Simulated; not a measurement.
# Dielectric response of AlAs (110) films, part 3 of 3

How well do thin zincblende AlAs (110) films screen a perpendicular field?

Plane-wave DFT, PBE, built-in PAW (set soft_1); PAW set soft_1 (the session's first sound run).

So far. Step 23 (Response with the atoms relaxed, 24 atoms, units 12): The induced dipole is that of a conductor 23.18 Å thick. Step 26 (The bulk crystal): The gap is 1.45 eV.

**27. Band edges against the vacuum, levels PBE**

This step: plane-wave DFT, PBE, built-in PAW (set soft_1); band edges against the vacuum, bulk levels by PBE; PAW set soft_1.

System of this step: AlAs (110), 12 units. The cell holds 24 atoms: 12 Al and 12 As. Cell: a = 4.002 Å, b = 5.660 Å, c = 40.012 Å, α = 90.0°, β = 90.0°, γ = 90.0°. It derives from AlAs (zincblende AlAs). Vacuum lies along c.

The averaged potential in the middle of the thickest slab ties the bulk's levels to the vacuum level.

Contents of align.yaml:

```yaml
surface:
  bulk: { run: bulk.run }
  slab: { run: end12.run, axis: 3 }
  face: plus
  period: 2.00111
```

Started as:

```sh
$ dft align-bands align.yaml -- --threads 4 --pin off
```

Wall time 0.06 s (4 threads of AMD EPYC 9R14 (Zen 4), shared host).

This step gave:

* ionisation energy: 5.163 eV
* electron affinity: 3.718 eV
* slab level shift: -0.05084 eV

Check by hand: ionisation energy less affinity, 5.16 − (3.72) = 1.45 eV, is the bulk gap at this level.

The program warns that the averaged potential varies by 0.05 eV in the slab's middle, which these edges carry as an error.

**28. The bulk with HSE06, k-mesh 6×6×6**

This step: plane-wave DFT, HSE06, built-in PAW (set soft_1); PAW set soft_1.

System of this step: zincblende AlAs. Symmetry: F-43m, No. 216, cubic system. Conventional cell: a = 5.660 Å, b = 5.660 Å, c = 5.660 Å, α = 90.00°, β = 90.00°, γ = 90.00°. Nearest to Al lie 4 As at 2.45 Å. Nearest to As lie 4 Al at 2.45 Å. Farther neighbours are not listed.

A hybrid functional removes part of the gap error, and is affordable in the small bulk cell.

Contents of input.yaml:

```yaml
crystal:
  lattice:
    - [0.0, 2.83, 2.83]
    - [2.83, 0.0, 2.83]
    - [2.83, 2.83, 0.0]
  atoms:
    - { symbol: Al, position: [0.0, 0.0, 0.0] }
    - { symbol: As, position: [0.25, 0.25, 0.25] }
kpoints:
  mp_grid: { grid: [6, 6, 6] }
hamiltonian:
  xc: hse06
  pseudopotentials: { kind: paw, paw: { folder: soft_1 } }
scf:
  occupations: { method: fixed }
  convergence: { dr2_threshold: 1.0e-08 }
output:
  eigenvalues: true
checkpoint:
  write: bulk-hse.run
  compress: false
  write_wavefunctions: false
```

Started as:

```sh
$ dft run input.yaml --threads 4 --pin off --max-ram 8192MiB --backend cpu --events-out ev --progress --plain --runs-dir out
```

Run time: 4.6 s. Hardware: 4 threads; peak memory 1.5 GiB; 15 s of CPU time.

Numbers from this step:

| Quantity | Value |
| --- | --- |
| gap on the k-mesh | 2.079 eV |

The gap is 2.08 eV.

**29. Band edges against the vacuum, levels HSE06**

This step: plane-wave DFT, PBE, built-in PAW (set soft_1); band edges against the vacuum, bulk levels by HSE06; PAW set soft_1.

System of this step: AlAs (110), 12 units. The cell holds 24 atoms: 12 Al and 12 As. Its edges and angles: a = 4.002 Å, b = 5.660 Å, c = 40.012 Å, α = 90.0°, β = 90.0°, γ = 90.0°. It derives from AlAs (zincblende AlAs). Vacuum lies along c.

The same line-up with the hybrid's levels.

Contents of align.yaml:

```yaml
surface:
  bulk: { run: bulk.run, levels_from: { run: bulk-hse.run } }
  slab: { run: end12.run, axis: 3 }
  face: plus
  period: 2.00111
```

Started as:

```sh
$ dft align-bands align.yaml -- --threads 4 --pin off
```

Elapsed: 0.07 s, on 4 threads.

This step gave:

| Property | Result |
| --- | --- |
| ionisation energy | 5.603 eV |
| electron affinity | 3.525 eV |

Check by hand: ionisation energy less affinity, 5.60 − (3.52) = 2.08 eV, is the bulk gap at this level.

The program warns that the averaged potential varies by 0.05 eV in the slab's middle, which these edges carry as an error.

**30. Varying the input**

This step: plane-wave DFT, PBE, built-in PAW.

System of this step: AlAs (110), 5 units. The cell holds 10 atoms: 5 Al and 5 As. Its edges and angles: a = 4.002 Å, b = 5.660 Å, c = 26.004 Å, α = 90.0°, β = 90.0°, γ = 90.0°. It derives from AlAs (zincblende AlAs). Vacuum lies along c. The cell carries charge +1.

A run with a changed input: it repeats the earlier run at 0.1 V/Å, 5 units with total_charge to 1.

Contents of input.yaml:

```yaml
crystal:
  lattice:
    - [4.00222438, 0.0, 0.0]
    - [0.0, 5.66, 0.0]
    - [0.0, 0.0, 26.004448763]
  atoms:
    - { symbol: Al, position: [0.5, 0.555760477, 0.3617163676] }
    - { symbol: As, position: [0.0, 0.7637430396, 0.3340533323] }
    - { symbol: Al, position: [0.0, -0.0285333576, 0.4182914552] }
    - { symbol: As, position: [0.5, 0.2267202554, 0.4219274779] }
    - { symbol: Al, position: [0.5, 0.4782874304, 0.4999999958] }
    - { symbol: As, position: [0.0, 0.7363317748, 0.5000000069] }
    - { symbol: Al, position: [0.0, -0.0285333563, 0.5817085423] }
    - { symbol: As, position: [0.5, 0.2267202588, 0.5780725249] }
    - { symbol: Al, position: [0.5, 0.5557604605, 0.638283629] }
    - { symbol: As, position: [0.0, 0.7637430173, 0.6659466682] }
kpoints:
  mp_grid: { grid: [8, 6, 1] }
hamiltonian:
  xc: pbe
  pseudopotentials: { kind: paw, paw: { folder: soft_1 } }
scf:
  occupations: { method: fixed }
  convergence: { dr2_threshold: 1.0e-10 }
efield:
  axis: 3
  dipole_correction: true
  ramp_position: 0.9544
  ramp_width: 0.0913
  amplitude: 0.1
output:
  write_potential: true
  write_density: true
  volumetric_format: npy
total_charge: 1
```

Started as:

```sh
$ dft run input.yaml --threads 4 --pin off --max-ram 8192MiB --backend cpu --events-out ev --progress --plain --runs-dir out
```

It took 0.03 s on 4 threads; peak memory 0.054 GiB.

The program refused the input before any cycle.

The program's message: “Error: efield: with total_charge ≠ 0 without external_charges — the saw-weighted dipole of a charged cell depends on the ramp position (the isolated-slab reference a dipole correction restores does no …”

**31. Varying the input: basis.ecutwfc = "500 eV"**

This step: plane-wave DFT, PBE, built-in PAW (set soft_1).

Another changed input: it repeats the earlier run at 0.1 V/Å, 5 units with basis.ecutwfc to 500 eV.

Edit input.yaml of step 30 so:

```diff
@@ -34,2 +34,3 @@
   volumetric_format: npy
-total_charge: 1
+basis:
+  ecutwfc: "500 eV"
```

It took 16 s on 4 threads; peak memory 1.8 GiB.

This step gave:

* gap on the k-mesh: 0.7242 eV
* dipole along the normal: 0.1246 e·Å

| quantity | this run | earlier run | difference |
| --- | --- | --- | --- |
| dipole along the normal (e·Å) | 0.1246 | 0.1246 | -2.0e-6 |
| gap on the k-mesh (eV) | 0.7242 | 0.7242 | -7.3e-5 |

Nothing in the table moves by 0.01 in its unit (for the dipole 0.5 % and 5e-5 e·Å).

**32. Results**

```yaml
electronic_eps_from_the_thickness_series: 9.51
static_eps_from_the_thickness_series: 11.5
local_electronic_eps_middle_of_12_units: 9.57
ionisation_energy_levels_by_pbe: 5.16 eV
electron_affinity_levels_by_pbe: 3.72 eV
ionisation_energy_levels_by_hse06: 5.60 eV
electron_affinity_levels_by_hse06: 3.52 eV
```

In words: The films give an electronic ε of 9.51 and a static ε of 11.5. The slope of the series and the field inside the thickest film give 9.51 and 9.57, in agreement. Ions raise ε from 9.51 to 11.5. The static value rests on two thicknesses alone. HSE06 levels deepen the valence edge by 0.44 eV on the same PBE surface dipole. The alignment warns that the averaged potential still varies by 0.05 eV in the slab's middle, which the band edges carry as an error. The in-plane lattice constants are held at typed bulk values. Semilocal functionals tend to overestimate the electronic ε a little.

[Logs are printed without paths, hosts, clocks, repeated set-up lines and the standing remarks that a program may print on its own settings, such as how far it seeks lower states.]

[Hosts, paths, dates, database ids (printed as entryN), source tags and the programs' standing remarks are cut or masked in the printed files.]

[Maps of the electrostatic potential energy from the program leave out the sawtooth potential of an applied field or a dipole correction, so their vacuum need not be flat; planar profiles and work functions include it.]
